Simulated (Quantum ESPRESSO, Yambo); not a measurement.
# Quasiparticle gap of BiSCl (1T monolayer (Janus)) in Yambo, part 3 of 3

Aim: the G0W0 gap of BiSCl (1T monolayer (Janus)) on PBE, step by step.

Quantum ESPRESSO 7.5 and Yambo 5.3.0; PBE and many-body steps on it, plane waves. Known limits of the many-body steps: not at the basis limit; no spin-orbit coupling.

So far. Step 3 (Bands along the symmetry lines): The gap is 1.818 eV, +0.010 eV from the run before at this level. Step 4 (Empty states on the mesh, 6×6×1 mesh, 134 bands): On this mesh the gap is 1.831 eV.

**6. Screening and self-energy, 6×6×1 mesh, 134 bands, screening to 108.8 eV**

Now the one-shot GW correction: screening in the RPA, then the self-energy of the levels asked for.

This step: G0W0 on PBE, plane waves, norm-conserving pseudopotentials.

The input, gw1.in:

```
HF_and_locXC
gw0
dyson
ppa
em1d
rim_cut
rim_w
RandQpts= 3000000
RandGvec= 100 RL
CUTGeo= "slab z"
RandGvecW= 9 RL
EXXRLvcs= 76 Ry
VXCRLvcs= 304 Ry
Chimod= "HARTREE"
% BndsRnXp
 1 | 134 |
%
NGsBlkXp= 8 Ry
% LongDrXp
 1 | 1 | 0 |
%
% GbndRnge
 1 | 134 |
%
DysSolver= "n"
ExtendOut
PPAPntXp= 27.21138 eV
% QPkrange
 2 | 2 | 17 | 20 |
 1 | 1 | 17 | 20 |
%
```

The run is started by

```sh
$ OMP_NUM_THREADS=1 mpirun -n 4 yambo -F gw1.in -J gw1 -C gw1 > gw1.log
```

What it wrote:

```text
 Yambo, version 5.3.0

 [02] CORE Variables Setup
 =========================

  [... cell, symmetries and grids as in the set-up ...]

  [02.05] Energies & Occupations
  ==============================

  [X] === General ===
  [X] Electronic Temperature                        :  0.000000  0.000000 [eV K]
  [X] Bosonic    Temperature                        :  0.000000  0.000000 [eV K]
  [X] Finite Temperature mode                       : no
  [X] El. density                                   :  0.16757E+24 [cm-3]
  [X] Fermi Level                                   : -1.940938 [eV]

  [X] === Gaps and Widths ===
  [X] Conduction Band Min                           :  1.830716 [eV]
  [X] Valence Band Max                              :  0.000000 [eV]
  [X] Filled Bands                                  :  18
  [X] Empty Bands                                   :   19  134
  [X] Direct Gap                                    :  2.094106 [eV]
  [X] Direct Gap localized at k                     :  1
  [X] Indirect Gap                                  :  1.830716 [eV]
  [X] Indirect Gap between kpts                     :  2  1
  [X] Last valence band width                       :  0.666912 [eV]
  [X] 1st conduction band width                     :  2.079830 [eV]

 [03] Transferred momenta grid and indexing
 ==========================================

 IBZ Q-points                                      :   7
 BZ  Q-points                                      :   36

 K/Q-points units:
 rlu = crystal or reduced units; cc = cartesian coordinates; iku = interal k-units

 Q [1]          [rlu]:  0.000000  0.000000  0.000000
 Q [2]          [rlu]:  0.93832E-17  0.16667       0.0000
 Q [3]          [rlu]:  0.18766E-16  0.33333       0.0000
 Q [4]          [rlu]: -0.28150E-16 -0.50000       0.0000
 Q [5]          [rlu]:  0.166667  0.166667  0.000000
 Q [6]          [rlu]:  0.166667  0.333333  0.000000
 Q [7]          [rlu]:  0.333333  0.333333  0.000000

 [04] Coloumb potential Random Integration (RIM)
 ===============================================

 Performing RIM of v_slab

  [04.01] RIM initialization
  ==========================

  * Diagonal components only detected *

  8 x (sBL volume)        :  0.038021 [a.u.]
  sBZ random points       :  3000000
  Points outside the sBZ  :  24001124
  RL volume               :  0.171097 [a.u.]
  Integrated volume       :  0.171089 [a.u.]

  [04.02] RIM integrals
  =====================

  Gamma point sphere radius             :  0.036946 [a.u.]
  Points outside the sphere             :  2398760
  [Int_sBZ(q=0) 1/q^2]*(Vol_sBZ)^(-1/3) =:  7.452691
                                 should be <:  7.795600

  Summary of Coulomb integrals for non-metallic bands |Q|[au] RIM/Bare

  Q [1] 0.100000E-4 0.956013 * Q [2] 0.157347 0.981179
  Q [5] 0.272533 1.019390 * Q [3] 0.314695 1.020195
  Q [6] 0.416302 1.016515 * Q [4] 0.472042 1.014282
  Q [7] 0.545067 1.010991
  Non-periodic chartesian directions : none
  Optical renormalization            :  28.34589 [au]
  Polarizability dimension           : length

 [05] Coloumb potential CutOffslab
 =================================

 Cut directionsZ
 Slab Cutoff:Z
 Symmetry test passed : yes

 [06] Dipoles
 ============

  [06.01] Setup: observables and procedures
  =========================================

  [WARNING] [x,Vnl] slows the Dipoles computation. To neglect it rename the ns.kb_pp file

 [07] Dynamic Dielectric Matrix (PPA)
 ====================================

 [WR./gw1//ndb.pp]---------------------------------------------------------------
  Brillouin Zone Q/K grids (IBZ/BZ)                :    7   36    7   36
  RL vectors                                       :  19379 [WF]
  Coulomb cutoff potential                         : slab z
  Electronic Temperature                           :  0.000000 [K]
  Bosonic    Temperature                           :  0.000000 [K]
  PPA    diel. fun.  energies                      : Perdew, Burke & Ernzerhof(X)+Perdew, Burke & Ernzerhof(C)
  wavefunctions                                    : Perdew, Burke & Ernzerhof(X)+Perdew, Burke & Ernzerhof(C)
  Global Gauge                                     : length
  X matrix size                                    :   571
  X band range                                     :    1  134
  X e/h energy range                               : -1.000000 -1.000000 [eV]
  X Time ordering                                  : R
  X Hxc Kernel                                     : HARTREE
  X Drude frequency                                :  0.000000  0.000000
  X poles                                          :  100.0000 [o/o]
  RL vectors in the sum                            :  19379
  [r,Vnl] included                                 : yes
  Field direction                                  :  0.707107E-5  0.707107E-5   0.00000
  BZ energy Double Grid                            : no
  BZ energy DbGd points                            : 0
  BZ Q point size factor                           : -1.000000
  X Optical Averaged directions                    : none

 [08] Local Exchange-Correlation + Non-Local Fock
 ================================================

 [VXC] Plane waves :  129805
 [EXS] Plane waves :  16279

 QP @ state[ 1 ] K range:  1  2
 QP @ state[ 1 ] b range:  17  20

 [xc] Functional : Perdew, Burke & Ernzerhof(X)+Perdew, Burke & Ernzerhof(C)
 [xc] LIBXC used to calculate xc functional
  PP Number of Atomic Species                      :  3
  NLCC RL compoments                               :  129805
  PP Number of Atomic Species                      :  3
  NLCC RL compoments                               :  129805

 [xc] E_xc :  -22.12456 [Ha]
      E_xc :  -44.24912 [Ry]

  Local XC kind (lXC) : Perdew, Burke & Ernzerhof(X)+Perdew, Burke & Ernzerhof(C)
  Non-Local XC kind (nlXC) : Hartree-Fock

  Corrections @ K [1] :  [eV]
 <17|nlXC|17> = -15.93216  0.43341E-17 <17|lXC|17> = -13.13947  0.000000
 <18|nlXC|18> = -14.83269  0.11342E-16 <18|lXC|18> = -12.36506  0.000000
 <19|nlXC|19> = -7.470548  0.39644E-18 <19|lXC|19> = -10.91569  0.000000
 <20|nlXC|20> = -8.387569  0.60082E-17 <20|lXC|20> = -12.23710  0.75527E-15

  Corrections @ K [2] :  [eV]
 <17|nlXC|17> = -16.41266  0.88511E-18 <17|lXC|17> = -13.34681  0.000000
 <18|nlXC|18> = -15.57205 -0.19686E-16 <18|lXC|18> = -13.21554 -0.37763E-15
 <19|nlXC|19> = -7.840013 -0.10578E-17 <19|lXC|19> = -11.43676 -0.75527E-15
 <20|nlXC|20> = -8.111754  0.54525E-19 <20|lXC|20> = -11.91445  0.23602E-16

 [09] Dyson equation: Newton solver
 ==================================

  [09.01] RIM-W interpolation
  ===========================

  [WARNING] RIM-W works only for 2D semiconductors with slab cutoff
  Found compatible q grid: 2D
  q_min[ 1 ]:  0.16667      0.29923E-11   0.0000     [rlu]
   0.166667  0.083333  0.000000 [iku]
  q_min[ 2 ]:  0.93832E-17  0.16667       0.0000     [rlu]
   0.93832E-17  0.16667       0.0000     [iku]
  G-vectors :   9
  G-vectors loaded:   61
  Number of interpolated frequencies:  2

  Evaluating coefficients q = 0
  Evaluating coefficients q = 0

  [09.02] RIM-W integrals
  =======================

  8 x (sBL volume)        :  0.038021 [a.u.]
  sBZ random points       :  3000000
  Points outside the sBZ  :  24001124
  RL volume               :  0.171097 [a.u.]
  Integrated volume       :  0.171089 [a.u.]

  [09.03] RIM integrals
  =====================

  Comparison between head Wc = W - v averages: < Wc > [au] RIM-W/RIM

   < -Wc [Q = 1] > 0.251757E-1 0.228828E-4 * < -Wc [Q = 2] > 0.004944 0.004789
   < -Wc [Q = 3] > 0.968433E-3 0.952397E-3 * < -Wc [Q = 4] > 0.335968E-3 0.332856E-3
   < -Wc [Q = 5] > 0.001393 0.001365 * < -Wc [Q = 6] > 0.467957E-3 0.462801E-3
   < -Wc [Q = 7] > 0.222415E-3 0.220553E-3

  Comparison between head Wc = W - v averages: < Wc > [au] RIM-W/RIM

   < -Wc [G = 1,G`=0] > 0.251757E-1 0.228828E-4 * < -Wc [G = 2,G`=0] >-0.001564 0.000000
   < -Wc [G = 3,G`=0] >-0.001564 0.000000 * < -Wc [G = 4,G`=0] > 0.228891E-5  0.00000
   < -Wc [G = 5,G`=0] > 0.225757E-5  0.00000 * < -Wc [G = 6,G`=0] > 0.109010E-3  0.00000
   < -Wc [G = 7,G`=0] > 0.109047E-3  0.00000 * < -Wc [G = 8,G`=0] >-0.183478E-4  0.00000
   < -Wc [G = 9,G`=0] >-0.183499E-4  0.00000

 [10] G0W0 (W PPA)
 =================

 [  GW  ] Bands range     :    1  134
 [GW/PPA] G damping       :  0.100000 [eV]

 QP @ state[ 1 ] K range:  1  2
 QP @ state[ 1 ] b range:  17  20

  Sc/G bands                                       :    1  134
  Sc/G damping                                     :  0.100000 ev
  Sc bands terminator                              : no
  Sx RL components                                 :  16279

  QP @ state[ 1 ] K range                          :  1  2
  QP @ state[ 1 ] b range                          :  17  20
  GF energies kind                                 : Perdew, Burke & Ernzerhof(X)+Perdew, Burke & Ernzerhof(C)
  GF WF`s kind                                     : Perdew, Burke & Ernzerhof(X)+Perdew, Burke & Ernzerhof(C)
  Xs energies kind                                 : Perdew, Burke & Ernzerhof(X)+Perdew, Burke & Ernzerhof(C)
  Xs WF`s kind                                     : Perdew, Burke & Ernzerhof(X)+Perdew, Burke & Ernzerhof(C)

 [14] Game Over & Game summary
```

This step gave:

- G0W0 gap on the points computed: 3.224 eV
- starting gap on the mesh: 1.831 eV
- k of the valence top: 0, 0.1667, 0
- k of the conduction bottom: 0, 0, 0
- least direct G0W0 gap on the computed points: 3.546 eV
- Z at the valence top: 0.7626
- Z at the conduction bottom: 0.7990

The gap on the mesh goes from 1.83 eV to 3.22 eV, a correction of +1.39 eV. The start differs from the 1.81 eV found before because the two sample other k points.

Limits: finite bands, cutoff and mesh; no spin-orbit coupling. v1 is the top filled band, c1 the lowest empty one. The levels before and after the correction (eV, zero at the valence-band top of each column):

```csv
,conduction bottom,valence top
Kohn-Sham,1.83,0.00
G0W0,3.22,0.00
```

```csv
,level,energy (eV)
Kohn-Sham,Γ v2,-0.899
Kohn-Sham,Γ v1,-0.263
Kohn-Sham,Γ c1,1.831
Kohn-Sham,Γ c2,3.332
Kohn-Sham,(0 0.167 0) v2,-0.990
Kohn-Sham,(0 0.167 0) v1,0.000
Kohn-Sham,(0 0.167 0) c1,2.506
Kohn-Sham,(0 0.167 0) c2,3.429
G0W0,Γ v2,-0.939
G0W0,Γ v1,-0.322
G0W0,Γ c1,3.224
G0W0,Γ c2,4.960
G0W0,(0 0.167 0) v2,-1.078
G0W0,(0 0.167 0) v1,0.000
G0W0,(0 0.167 0) c1,3.981
G0W0,(0 0.167 0) c2,4.999
```

**7. Where the time went**

Times are wall times on the hardware named with each run, good to a factor of about two.

```csv
step,time,memory (GiB)
ground state,19 s,0.71
bands along the symmetry lines,11 s,0.54
empty states on the mesh,30 s,1.1
```

**8. Results**

| Item | Value |
| --- | --- |
| PBE gap | 1.81 eV, indirect |
| G0W0 gap on the mesh | 3.22 eV |
| G0W0 gap over the zone (rigid shift) | 3.20 eV |
| GW settings | 6×6×1 mesh, 134 bands, screening to 108.8 eV, Godby-Needs plasmon pole |
| known limits | not at the basis limit; no spin-orbit coupling |

In words: G0W0 moves the gap on the mesh from 1.83 eV to 3.22 eV (+1.39 eV), with Z of 0.76 and 0.80 at the edges. The mesh misses the band edges by 0.02 eV in all; a rigid shift gives 3.20 eV for the zone. Only 2 of the mesh's irreducible points were corrected, so a valley elsewhere could overtake. The dearest step here is «screening and self-energy». Bands and cutoff are finite, so the gap is not at the basis limit. The miss can reach some tenths of an eV and take either sign; the mesh is an error of its own. In the G0W0 run levels were corrected at 2 k points alone, so a gap called «on the mesh» is the least over those, and an edge elsewhere would be missed. Where an edge is built on 6p states of lead, bismuth or thallium, scalar-relativistic gaps usually stand too wide, by a few tenths to over one eV. The many-body steps are scalar-relativistic: spin-orbit coupling is not in them.

[Paths, hosts, dates, memory and timing lines, banners, echoed tables and standing remarks are left out of the program output.]

[Logs are printed without paths, hosts, clocks, repeated set-up lines and the standing remarks that a program may print on its own settings, such as how far it seeks lower states.]

[Runs of the session that timed out or met a known fault of the program may be left out.]

[Hosts, paths, dates, database ids (printed as entryN), source tags and the programs' standing remarks are cut or masked in the printed files.]
